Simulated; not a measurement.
# Calculated records

Ti2GaSe4, from a guessed structure to a relaxed one. It takes space group C2/m (No. 12, monoclinic). Conventional cell: a = 16.087 Å, b = 3.588 Å, c = 6.215 Å, α = 90.00°, β = 112.52°, γ = 90.00°. Se has 3 Ti at 2.57 to 2.60 Å and 2 Ga at 3.03 Å nearest. Se has 3 Ti at 2.55 to 2.58 Å and 1 Ga at 2.98 Å nearest. Nearest to Ga lie 6 Se at 2.98 to 3.03 Å. Nearest to Ti lie 6 Se at 2.55 to 2.60 Å. Farther neighbours and most contacts between anions are not listed. The calculation used DFT, r2SCAN, plane-wave PAW, files of the set soft_1, scalar-relativistic, no spin, cell and ions relaxed at zero pressure; PAW set soft_1 (and 1 further level or step), with cutoff 500 eV, 8×8×5 k-mesh, Fermi-Dirac occupations, smearing width 0.05 eV, PAW set soft 1 in one of its runs. The space group, relaxed is C2/m. The conventional cell is a = 16.087, b = 3.588, c = 6.215 Å; α = 90.0°, β = 112.5°, γ = 90.0° and the volume per atom is 23.67 Å³ (guess 20.40). It took 2 runs, 8.8 min in all on 4 threads of Arm Neoverse V2, shared host (the runs of this entry). Ti2GaSe4 relaxes to C2/m with a = 16.087, b = 3.588 and c = 6.215 Å. The guessed volume was 14 % too small. Bands cross the Fermi level, so it is a metal or semimetal at this level. The electron count is odd, which forces that without spin polarisation or a larger cell. The runs have no spin, and magnetism wasn't tested.

[Hosts, paths, dates, database ids (printed as entryN), source tags and the programs' standing remarks are cut or masked in the printed files.]
